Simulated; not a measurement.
# Be(10-15) slab (170 atoms): cost and accuracy of settings

Aim: see how far forces and energy of Be(10-15) slab (170 atoms) move when the settings change, and what each change costs. A setting counts as converged where the r.m.s. difference of forces stays under 1 % of the r.m.s. force.

Main program and level: unnamed code; Kohn-Sham DFT, PBE, PAW (set soft_2), plane waves.

## 1. Starting point

The cell holds 170 atoms: 170 Be. Its edges and angles: a = 11.430 Å, b = 10.589 Å, c = 25.345 Å, α = 90.0°, β = 90.0°, γ = 96.2°. It derives from Be (hcp). Hcp Be (a = 2.286 Å, c = 3.584 Å), (10-15) slab of 17 repeat layers, 5 x 1 surface cells, 14 Å of vacuum; every coordinate displaced by a Gaussian of 0.09 Å. Vacuum lies along c.

## 2. Plane-wave single point

The first run fixes the reference, at a cutoff of 420 eV.

Input file input.yaml:

```yaml
crystal:
  lattice:
    - [11.43, 0.0, 0.0]
    - [-1.143, 10.52752, 0.0]
    - [0.0, 0.0, 25.34537]
  atoms:
    - { symbol: Be, position: [0.60174, 0.01221, 0.27645] }
    - { symbol: Be, position: [0.73208, 0.36512, 0.29858] }
    - { symbol: Be, position: [0.0945, 0.8248, 0.30134] }
    - { symbol: Be, position: [0.6231, 0.17678, 0.32734] }
    - { symbol: Be, position: [0.97599, 0.66569, 0.32452] }
    - { symbol: Be, position: [0.09141, 0.00458, 0.35334] }
    - { symbol: Be, position: [0.84354, 0.47692, 0.35928] }
    - { symbol: Be, position: [0.98561, 0.83354, 0.37952] }
    - { symbol: Be, position: [0.73362, 0.28295, 0.38592] }
    - { symbol: Be, position: [0.8619, 0.64908, 0.4027] }
    - { symbol: Be, position: [0.62259, 0.10875, 0.40924] }
    - { symbol: Be, position: [0.74544, 0.48532, 0.42864] }
    - { symbol: Be, position: [0.10421, 0.93568, 0.43705] }
    - { symbol: Be, position: [0.63779, 0.29812, 0.45488] }
    - { symbol: Be, position: [0.97023, 0.74843, 0.4615] }
    - { symbol: Be, position: [0.49758, 0.10631, 0.49226] }
    - { symbol: Be, position: [0.86022, 0.56962, 0.48645] }
    - { symbol: Be, position: [0.99739, 0.92564, 0.51021] }
    - { symbol: Be, position: [0.7353, 0.39598, 0.51623] }
    - { symbol: Be, position: [0.87643, 0.76336, 0.5409] }
    - { symbol: Be, position: [0.62176, 0.23507, 0.54769] }
    - { symbol: Be, position: [0.75406, 0.58985, 0.56385] }
    - { symbol: Be, position: [0.49689, 0.05219, 0.56798] }
    - { symbol: Be, position: [0.83428, 0.40414, 0.59466] }
    - { symbol: Be, position: [0.99512, 0.87282, 0.59868] }
    - { symbol: Be, position: [0.74172, 0.24405, 0.61581] }
    - { symbol: Be, position: [0.87253, 0.70129, 0.62158] }
    - { symbol: Be, position: [0.6011, 0.06029, 0.64613] }
    - { symbol: Be, position: [0.74359, 0.52186, 0.65297] }
    - { symbol: Be, position: [0.09504, 0.86593, 0.67054] }
    - { symbol: Be, position: [0.65405, 0.34251, 0.6746] }
    - { symbol: Be, position: [0.96341, 0.69742, 0.70255] }
    [... 132 atom lines left out ...]
    - { symbol: Be, position: [0.56453, 0.52638, 0.65017] }
    - { symbol: Be, position: [0.89637, 0.86645, 0.66574] }
    - { symbol: Be, position: [0.43847, 0.33608, 0.67739] }
    - { symbol: Be, position: [0.76596, 0.69245, 0.69793] }
    - { symbol: Be, position: [0.31165, 0.1633, 0.7015] }
    - { symbol: Be, position: [0.65243, 0.51855, 0.72698] }
kpoints:
  mp_grid: { grid: [2, 2, 1] }
hamiltonian:
  xc: pbe
scf:
  occupations: { method: fermi_dirac, width: 0.1 }
output:
  forces: true
  populations: true
  dos:
    method: { smearing: { sigma: 0.08 } }
    de: 0.1
    projected: { site_lists: { Be: [Be] } }
  eigenvalues: true
  write_density: true
  write_potential: true
  volumetric_format: npy
```

On the command line:

```sh
dft run input.yaml --threads 4 --pin off --max-ram 8192MiB --backend cpu --events-out ev --progress --plain --runs-dir out
```

Numbers of over 12 decimals in the logs are rounded to 6 here.

Output:

```text
Engine: dft, x86_64-unknown-linux-gnu
Pseudopotentials: kind: paw
Pseudopotential: Be, paw, valence charge 2, recommended cutoff 420 eV (normal), Be.paw
[... 5 lines on functional and potentials left out ...]
Crystal: 170 atoms, lattice volume = 3049.797 Å³
Basis set: ecut = 420 eV, 59573 PW (Γ), exchange–correlation on 160×144×360 points (8 copies of the dense FFT grid, shifted against one another)
Bands: 340, of which v1, the nominal top of the filled ones, is band 170 counted from 1 (169 counted from 0)
Symmetry: 1 space group operations
Space group: P1 (ITA 1), of the structure as read, at distance tolerance 1.5e-4 Å
k-points: 4
[... 3 lines on functional and potentials left out ...]
Initial density: superposition of atomic densities (neutral atoms: chi_scale 0, normalization atom), corrected by the library's trained network
Initial wavefunctions: pseudopotential atomic-orbital guess
Functional: x = pbe(κ = 0.804, μ = 0.219515), c = pbe(β = 0.066725)
SCF iter   1: F=—  HF=-15718.358264 eV  |F-HF|=—  |Δ(HF+E_count)|=         —  Δρ=2.54e-3  dr2=1.46e0  ethr=1.77e-3  ⟨swp⟩=11.0  Hψ=11075  notcnv=0  defer=409
preconditioner: auto → LDOS  [metal: Δε(μ)=0.016 eV  Ē_g=8.229 eV  σ=0.100 eV  W_gap=0.04  n_scr=352 (ndim 8)  ℏωp=12.4 eV  f_vac=0.435  D(μ)=34.64/eV (n_scr^D=158)  β→1.0]
SCF iter   2: F=—  HF=-15718.263501 eV  |F-HF|=—  |Δ(HF+E_count)|=   9.48e-2  Δρ=1.16e-3  dr2=1.92e-1  ethr=4.28e-4  ⟨swp⟩=2.8  Hψ=2373  notcnv=0  defer=423
SCF iter   3: F=—  HF=-15718.239079 eV  |F-HF|=—  |Δ(HF+E_count)|=   2.44e-2  Δρ=2.80e-4  dr2=1.25e-2  ethr=5.65e-5  ⟨swp⟩=2.0  Hψ=1475  notcnv=0  defer=423
SCF iter   4: F=—  HF=-15718.237817 eV  |F-HF|=—  |Δ(HF+E_count)|=   1.26e-3  Δρ=8.17e-5  dr2=8.83e-4  ethr=3.68e-6  ⟨swp⟩=2.2  Hψ=1684  notcnv=0  defer=423
SCF iter   5: F=—  HF=-15718.237895 eV  |F-HF|=—  |Δ(HF+E_count)|=   7.80e-5  Δρ=2.80e-5  dr2=7.95e-5  ethr=2.60e-7  ⟨swp⟩=2.8  Hψ=1696  notcnv=0  defer=423
SCF iter   6: F=—  HF=-15718.237889 eV  |F-HF|=—  |Δ(HF+E_count)|=   6.67e-6  Δρ=9.57e-6  dr2=6.24e-6  ethr=2.34e-8  ⟨swp⟩=2.5  Hψ=2211  notcnv=0  defer=419
SCF iter   7: F=—  HF=-15718.237892 eV  |F-HF|=—  |Δ(HF+E_count)|=   2.85e-6  Δρ=3.39e-6  dr2=8.12e-7  ethr=1.84e-9  ⟨swp⟩=2.2  Hψ=1714  notcnv=0  defer=419
SCF iter   8: F=—  HF=-15718.237892 eV  |F-HF|=—  |Δ(HF+E_count)|=   4.63e-7  Δρ=1.34e-6  dr2=1.21e-7  ethr=2.39e-10  ⟨swp⟩=2.5  Hψ=1878  notcnv=0  defer=419
SCF iter   9: F=-15718.237892 eV  HF=-15718.237892 eV  |F-HF|=1.20e-8  |Δ(HF+E_count)|=   8.92e-8  Δρ=4.94e-7  dr2=1.70e-8  ethr=2.94e-11  ⟨swp⟩=34.8  Hψ=14783  notcnv=0
SCF 1 converged in 9 iterations: F = -15718.237892 eV  dr2 = 1.70e-8
  greatest PAW one-centre occupation: 0.395 electrons in one spin orbital (limit 2), on the Be atom at site 85 (counted from 0), in its partial waves of l = 0
SCF converged after 9 iterations
the last check of whether an eigenvalue changes by more than its tolerance under the output density was not made (no_room)
Free energy (F): -15718.237892 eV
Harris-Foulkes:  -15718.237892 eV  (|F-HF|=1.20e-8)
Internal energy: -15717.067168 eV  (E = F + TS)
E sigma→0 (E₀):  -15717.652530 eV
Entropy (-TS):   -1.170724 eV (-6.887 meV/atom)
Fermi energy:    0.902890 eV
--- Per-component energies (eV) ---
  E_band       = -1159.735359
  E_kinetic    = 3410.881584
  E_local      = -107424.922678  (includes V_loc(G=0)·N_el)
  E_nonlocal   = 776.424645
  E_hartree    = 52877.195880
  E_xc         = -3284.588486
  E_vxc        = -3433.589994  (∫ρ·V_xc dr)
  E_paw        = -10126.733057  (= ΣΔE_a)
  E_vpaw       = -242.920373  (= ΣTr[D̂ρ^β])
  E_aug_tail   = -0.000107  (compensation charges beyond the density's cutoff)
  E_ewald      = 48054.675052
  E_smearing   = -1.170724  (= −TS)
  E_closure    = 0.000000  (closes the sum)
  Σ components = -15718.237892   (vs F -15718.237892, Δ=0.00e0)
--- Forces (eV/Å), atoms counted from 1 ---
  atom   1  Be    -0.39179562    -1.06150203     0.80295302
  atom   2  Be     0.47185159    -0.48433536     0.64383055
  atom   3  Be    -1.35438382    -0.42340603    -0.28835584
  atom   4  Be    -0.08826016     0.29404582    -0.31130965
  atom   5  Be    -1.01047539    -0.90360044     0.33516251
  atom   6  Be     1.66249045    -0.04410807    -0.95061899
  atom   7  Be     0.75088454    -0.78511875    -1.28101927
  atom   8  Be     0.36283138    -1.27345330     0.04718378
  atom   9  Be    -0.30343946     0.97346855    -1.01341088
  atom  10  Be     0.99169518     0.02462272     0.52567003
  atom  11  Be    -0.83222229     0.69091297     0.65848955
  atom  12  Be    -0.08045383    -1.43615083     0.52566920
  atom  13  Be    -0.60997919     0.39894381    -0.42055280
  atom  14  Be    -1.01756394    -0.57171205     0.47030375
[...]
atom 169  Be     0.39294585     0.60005686    -0.40336030
  atom 170  Be    -0.35927808     0.63392140    -0.76151575
  max |Σ_I F_I| component: 7.33e-5 eV/Å
--- Band table (eV) ---
  k-point 0: bands = ["-9.8520", "-9.1870", "-9.0594", "-8.9895", [... 324 levels ...], "7.3614", "7.4002", "7.4102", "7.4232", "7.4352", "7.4810", "7.5073", "7.5374", "7.5589", "7.5656", "7.6038", "7.6258"]
[...]
--- Löwdin populations: 170 sites ---
  site symbol       q [e]
     0     Be      1.2308
     1     Be      1.2198
     2     Be      1.2535
[...]
169     Be      1.1937
  spilling = 0.360161 (of n_electrons = 340.000000)
```

Wall time 3.5 min (4 threads of Intel Xeon Platinum 8259CL at 2.50GHz (Skylake/Cascade Lake), shared host); peak memory 7.6 GiB; 13 min of CPU time.

The program notes that it cut back its work space to fit the memory limit.

The run gave:

- free energy: -15718.2379 eV
- free energy per atom: -92.4602 eV/atom
- SCF cycles: 9
- r.m.s. force component: 0.798 eV/Å
- longest force: 3.525 eV/Å
- Fermi energy: 0.9029 eV
- levels partly filled by over 2 per cent: 56
- potential in mid-vacuum, over the Fermi level: 4.702 eV
- potential 4.5 Å over the upper face: 4.7 eV
- potential 4.5 Å under the lower face: 4.703 eV
- spilling of the projection: 0.3602

The r.m.s. force component of 0.80 eV/Å sets the scale for the differences below.

## 3. Accuracy high

The program's preset is set to high. The cutoff stays at 420 eV, so this doesn't test the plane-wave basis.

input.yaml, the sections that differ from step 2:

```yaml
output:
  forces: true
  populations: true
  dos:
    method: { smearing: { sigma: 0.1 } }
    de: 0.1
    projected: { site_lists: { Be: [Be] } }
  eigenvalues: true
accuracy: high
# crystal, kpoints, hamiltonian, scf: as in step 2
```

Output:

```text
[...]
Crystal: 170 atoms, lattice volume = 3049.797 Å³
Basis set: ecut = 420 eV, 59573 PW (Γ), exchange–correlation on 180×162×384 points (8 copies of the dense FFT grid, shifted against one another)
Bands: 340, of which v1, the nominal top of the filled ones, is band 170 counted from 1 (169 counted from 0)
Symmetry: 1 space group operations
[...]
k-points: 4
[...]
SCF iter   1: F=—  HF=-15718.358100 eV  |F-HF|=—  |Δ(HF+E_count)|=         —  Δρ=2.54e-3  dr2=1.46e0  ethr=1.77e-3  ⟨swp⟩=11.0  Hψ=11063  notcnv=0  defer=408
[...]
SCF iter   8: F=—  HF=-15718.237892 eV  |F-HF|=—  |Δ(HF+E_count)|=   3.34e-7  Δρ=1.29e-6  dr2=1.17e-7  ethr=2.94e-11  ⟨swp⟩=30.8  Hψ=11868  notcnv=0
SCF iter   9: F=-15718.237892 eV  HF=-15718.237892 eV  |F-HF|=5.46e-9  |Δ(HF+E_count)|=   6.62e-8  Δρ=4.53e-7  dr2=1.45e-8  ethr=2.94e-11  ⟨swp⟩=8.0  Hψ=4281  notcnv=0
SCF 1 converged in 9 iterations: F = -15718.237892 eV  dr2 = 1.45e-8
[...]
SCF converged after 9 iterations
[...]
Free energy (F): -15718.237892 eV
[...]
Internal energy: -15717.067169 eV  (E = F + TS)
E sigma→0 (E₀):  -15717.652531 eV
Entropy (-TS):   -1.170724 eV (-6.887 meV/atom)
Fermi energy:    0.902890 eV
[...]
Σ components = -15718.237892   (vs F -15718.237892, Δ=0.00e0)
--- Forces (eV/Å), atoms counted from 1 ---
  atom   1  Be    -0.39179873    -1.06150135     0.80295232
  atom   2  Be     0.47185590    -0.48433556     0.64383089
  atom   3  Be    -1.35438198    -0.42340644    -0.28835745
  atom   4  Be    -0.08825565     0.29404477    -0.31130627
[...]
atom 170  Be    -0.35927893     0.63392045    -0.76151529
  max |Σ_I F_I| component: 8.14e-5 eV/Å
--- Band table (eV) ---
[...]
--- Löwdin populations: 170 sites ---
  site symbol       q [e]
     0     Be      1.2308
     1     Be      1.2198
     2     Be      1.2535
[...]
169     Be      1.1937
  spilling = 0.360161 (of n_electrons = 340.000000)
```

Run time: 3.5 min. Hardware: 4 threads; peak memory 7.6 GiB; 13 min of CPU time.

Forces differ from the reference by 0.003 meV/Å r.m.s., 3.0e-4 % of their size.

## 4. Functional r2SCAN (500 eV)

The meta-GGA r2SCAN uses the kinetic energy density as well as the density and its gradient. Besides, the cutoff goes from 420 to 500 eV.

This step: Kohn-Sham DFT, r2SCAN, PAW (set soft_2), plane waves.

input.yaml, as its differences from that of step 3:

```diff
@@ -10,3 +10,3 @@
 hamiltonian:
-  xc: pbe
+  xc: r2scan
 scf:
@@ -21,2 +21 @@
   eigenvalues: true
-accuracy: high
```

Output:

```text
projector tables: rebuilt, as memory chose (as under --projector-tables rebuilt)
[...]
Crystal: 170 atoms, lattice volume = 3049.797 Å³
Basis set: ecut = 500 eV, 77381 PW (Γ), exchange–correlation on 360×320×768 points (64 copies of the dense FFT grid, shifted against one another)
Bands: 340, of which v1, the nominal top of the filled ones, is band 170 counted from 1 (169 counted from 0)
Symmetry: 1 space group operations
[...]
k-points: 4
[...]
SCF iter   1: F=—  HF=-15812.411310 eV  |F-HF|=—  |Δ(HF+E_count)|=         —  Δρ=3.28e-3  dr2=1.34e0  dr2_τ=4.36e0  ethr=1.77e-3  ⟨swp⟩=10.5  Hψ=10879  notcnv=0  defer=431
[...]
SCF iter   8: F=—  HF=-15813.328863 eV  |F-HF|=—  |Δ(HF+E_count)|=   9.18e-7  Δρ=2.17e-6  dr2=3.68e-7  dr2_τ=1.67e-9  ethr=6.40e-10  ⟨swp⟩=2.2  Hψ=1764  notcnv=0  defer=440
SCF iter   9: F=-15813.328863 eV  HF=-15813.328863 eV  |F-HF|=5.93e-10  |Δ(HF+E_count)|=   2.97e-7  Δρ=8.68e-7  dr2=6.77e-8  dr2_τ=2.51e-10  ethr=2.94e-11  ⟨swp⟩=27.2  Hψ=12070  notcnv=0
SCF 1 converged in 9 iterations: F = -15813.328863 eV  dr2 = 6.77e-8
[...]
SCF converged after 9 iterations
Free energy (F): -15813.328863 eV
[...]
Internal energy: -15812.243518 eV  (E = F + TS)
E sigma→0 (E₀):  -15812.786191 eV
Entropy (-TS):   -1.085345 eV (-6.384 meV/atom)
Fermi energy:    0.927326 eV
[...]
Σ components = -15813.328863   (vs F -15813.328863, Δ=0.00e0)
--- Forces (eV/Å), atoms counted from 1 ---
  atom   1  Be    -0.40966655    -1.12972571     0.82547792
  atom   2  Be     0.49123107    -0.50304091     0.64939001
  atom   3  Be    -1.44240774    -0.43778938    -0.31139851
  atom   4  Be    -0.08817980     0.30381838    -0.32443805
[...]
atom 170  Be    -0.37677817     0.67203785    -0.77795419
  max |Σ_I F_I| component: 1.87e-4 eV/Å
--- Band table (eV) ---
[...]
--- Löwdin populations: 170 sites ---
  site symbol       q [e]
     0     Be      1.2348
     1     Be      1.2241
     2     Be      1.2575
[...]
169     Be      1.1973
  spilling = 0.357504 (of n_electrons = 340.000000)
```

Wall time 6.2 min (4 threads); peak memory 7.3 GiB; 24 min of CPU time.

Forces differ from the reference by 48 meV/Å r.m.s., 6.0 % of their size. It took 6.2 min and 9 cycles; the reference's time can't be set against it, since the two runs asked for unlike analyses.

## 5. Dispersion D3(BJ)

Semilocal functionals miss long-range dispersion, so a term for it is added. Such a term doesn't depend on the density, so the levels stay.

This step: Kohn-Sham DFT, PBE+D3(BJ), PAW (set soft_2), plane waves.

input.yaml, as its differences from that of step 4:

```diff
@@ -10,3 +10,4 @@
 hamiltonian:
-  xc: r2scan
+  xc: pbe
+  dispersion: d3bj
 scf:
@@ -17,3 +18,3 @@
   dos:
-    method: { smearing: { sigma: 0.1 } }
+    method: { smearing: { sigma: 0.08 } }
     de: 0.1
```

Output:

```text
[...]
Crystal: 170 atoms, lattice volume = 3049.797 Å³
Basis set: ecut = 420 eV, 59573 PW (Γ), exchange–correlation on 160×144×360 points (8 copies of the dense FFT grid, shifted against one another)
Bands: 340, of which v1, the nominal top of the filled ones, is band 170 counted from 1 (169 counted from 0)
Symmetry: 1 space group operations
[...]
k-points: 4
[...]
SCF iter   1: F=—  HF=-15766.351113 eV  |F-HF|=—  |Δ(HF+E_count)|=         —  Δρ=2.54e-3  dr2=1.46e0  ethr=1.77e-3  ⟨swp⟩=11.0  Hψ=11075  notcnv=0  defer=409
[...]
SCF iter   8: F=—  HF=-15766.230741 eV  |F-HF|=—  |Δ(HF+E_count)|=   4.63e-7  Δρ=1.34e-6  dr2=1.21e-7  ethr=2.39e-10  ⟨swp⟩=2.5  Hψ=1878  notcnv=0  defer=419
SCF iter   9: F=-15766.230741 eV  HF=-15766.230741 eV  |F-HF|=1.22e-8  |Δ(HF+E_count)|=   8.92e-8  Δρ=4.95e-7  dr2=1.71e-8  ethr=2.94e-11  ⟨swp⟩=29.0  Hψ=10889  notcnv=0
SCF 1 converged in 9 iterations: F = -15766.230741 eV  dr2 = 1.71e-8
[...]
SCF converged after 9 iterations
[...]
Free energy (F): -15766.230741 eV
[...]
Internal energy: -15765.060018 eV  (E = F + TS)
E sigma→0 (E₀):  -15765.645379 eV
Entropy (-TS):   -1.170724 eV (-6.887 meV/atom)
Fermi energy:    0.902890 eV
[...]
Σ components = -15766.230741   (vs F -15766.230741, Δ=0.00e0)
--- Forces (eV/Å), atoms counted from 1 ---
  atom   1  Be    -0.39203851    -1.05779743     0.91371357
  atom   2  Be     0.47320957    -0.49404951     0.75410759
  atom   3  Be    -1.35339213    -0.41192253    -0.18059157
  atom   4  Be    -0.08887244     0.28274159    -0.21429880
[...]
atom 170  Be    -0.35886794     0.62763350    -0.87244568
  max |Σ_I F_I| component: 7.35e-5 eV/Å
--- Band table (eV) ---
[...]
--- Löwdin populations: 170 sites ---
  site symbol       q [e]
     0     Be      1.2308
     1     Be      1.2198
     2     Be      1.2535
[...]
169     Be      1.1937
  spilling = 0.360161 (of n_electrons = 340.000000)
```

Wall time 3.3 min (4 threads); peak memory 7.6 GiB; 12 min of CPU time.

Forces differ from the reference by 41 meV/Å r.m.s., 5.1 % of their size.

## 6. Functional revPBE

This functional strengthens the gradient correction of exchange, which tends to weaken binding against PBE.

This step: Kohn-Sham DFT, revPBE, PAW (set soft_2), plane waves.

input.yaml, as its differences from that of step 5:

```diff
@@ -10,4 +10,3 @@
 hamiltonian:
-  xc: pbe
-  dispersion: d3bj
+  xc: revpbe
 scf:
@@ -18,3 +17,3 @@
   dos:
-    method: { smearing: { sigma: 0.08 } }
+    method: { smearing: { sigma: 0.15 } }
     de: 0.1
```

Output:

```text
[...]
Crystal: 170 atoms, lattice volume = 3049.797 Å³
Basis set: ecut = 420 eV, 59573 PW (Γ), exchange–correlation on 160×144×360 points (8 copies of the dense FFT grid, shifted against one another)
Bands: 340, of which v1, the nominal top of the filled ones, is band 170 counted from 1 (169 counted from 0)
Symmetry: 1 space group operations
[...]
k-points: 4
[...]
SCF iter   1: F=—  HF=-15835.417300 eV  |F-HF|=—  |Δ(HF+E_count)|=         —  Δρ=2.67e-3  dr2=1.30e0  ethr=1.77e-3  ⟨swp⟩=11.0  Hψ=10995  notcnv=0  defer=421
[...]
SCF iter   8: F=—  HF=-15835.323735 eV  |F-HF|=—  |Δ(HF+E_count)|=   6.51e-7  Δρ=1.43e-6  dr2=1.42e-7  ethr=2.70e-10  ⟨swp⟩=2.2  Hψ=1671  notcnv=0  defer=423
SCF iter   9: F=-15835.323735 eV  HF=-15835.323735 eV  |F-HF|=1.34e-8  |Δ(HF+E_count)|=   1.14e-7  Δρ=5.60e-7  dr2=2.30e-8  ethr=2.94e-11  ⟨swp⟩=33.0  Hψ=11271  notcnv=0
SCF 1 converged in 9 iterations: F = -15835.323735 eV  dr2 = 2.30e-8
[...]
SCF converged after 9 iterations
[...]
Free energy (F): -15835.323735 eV
[...]
Internal energy: -15834.156730 eV  (E = F + TS)
E sigma→0 (E₀):  -15834.740232 eV
Entropy (-TS):   -1.167005 eV (-6.865 meV/atom)
Fermi energy:    0.981910 eV
[...]
Σ components = -15835.323735   (vs F -15835.323735, Δ=0.00e0)
--- Forces (eV/Å), atoms counted from 1 ---
  atom   1  Be    -0.40264748    -1.06453583     0.71096627
  atom   2  Be     0.49493209    -0.48133592     0.55090234
  atom   3  Be    -1.38953483    -0.44525514    -0.35250054
  atom   4  Be    -0.08768495     0.29790471    -0.35692637
[...]
atom 170  Be    -0.37375515     0.61908195    -0.65477345
  max |Σ_I F_I| component: 8.79e-5 eV/Å
--- Band table (eV) ---
[...]
--- Löwdin populations: 170 sites ---
  site symbol       q [e]
     0     Be      1.2337
     1     Be      1.2231
     2     Be      1.2553
[...]
169     Be      1.1966
  spilling = 0.358973 (of n_electrons = 340.000000)
```

The job ended after 3.3 min (4 threads; peak memory 7.6 GiB; 12 min of CPU time).

Forces differ from the reference by 32 meV/Å r.m.s., 4.0 % of their size.

## 7. What each setting buys

Each row is set against the plane-wave reference (Kohn-Sham DFT, PBE, PAW (set soft_2), plane waves; r.m.s. force component 0.798 eV/Å). Energies are set beside the reference only for runs with its functional, potentials and electron count. Times are for 4 threads of Intel Xeon Platinum 8259CL at 2.50GHz (Skylake/Cascade Lake), shared host. The reference's time includes grids, which some other runs skip.

| run | Δ force, r.m.s. (meV/Å) | share of r.m.s. force (%) | Δ energy (meV/atom) | cycles | time | host memory (GiB) |
| --- | --- | --- | --- | --- | --- | --- |
| reference | - | - | - | 9 | 3.5 min | 7.6 |
| accuracy high | 0.003 | 3.0e-4 | 0 | 9 | 3.5 min | 7.6 |
| functional r2SCAN (500 eV) | 47.7 | 5.98 | - | 9 | 6.2 min | 7.3 |
| dispersion D3(BJ) | 40.8 | 5.11 | - | 9 | 3.3 min | 7.6 |
| functional revPBE | 31.9 | 4.00 | - | 9 | 3.3 min | 7.6 |

(Part 1 of 2 ends here.)

[Logs are printed without paths, hosts, clocks, repeated set-up lines and the standing remarks that a program may print on its own settings, such as how far it seeks lower states.]

[Hosts, paths, dates, database ids (printed as entryN), source tags and the programs' standing remarks are cut or masked in the printed files.]
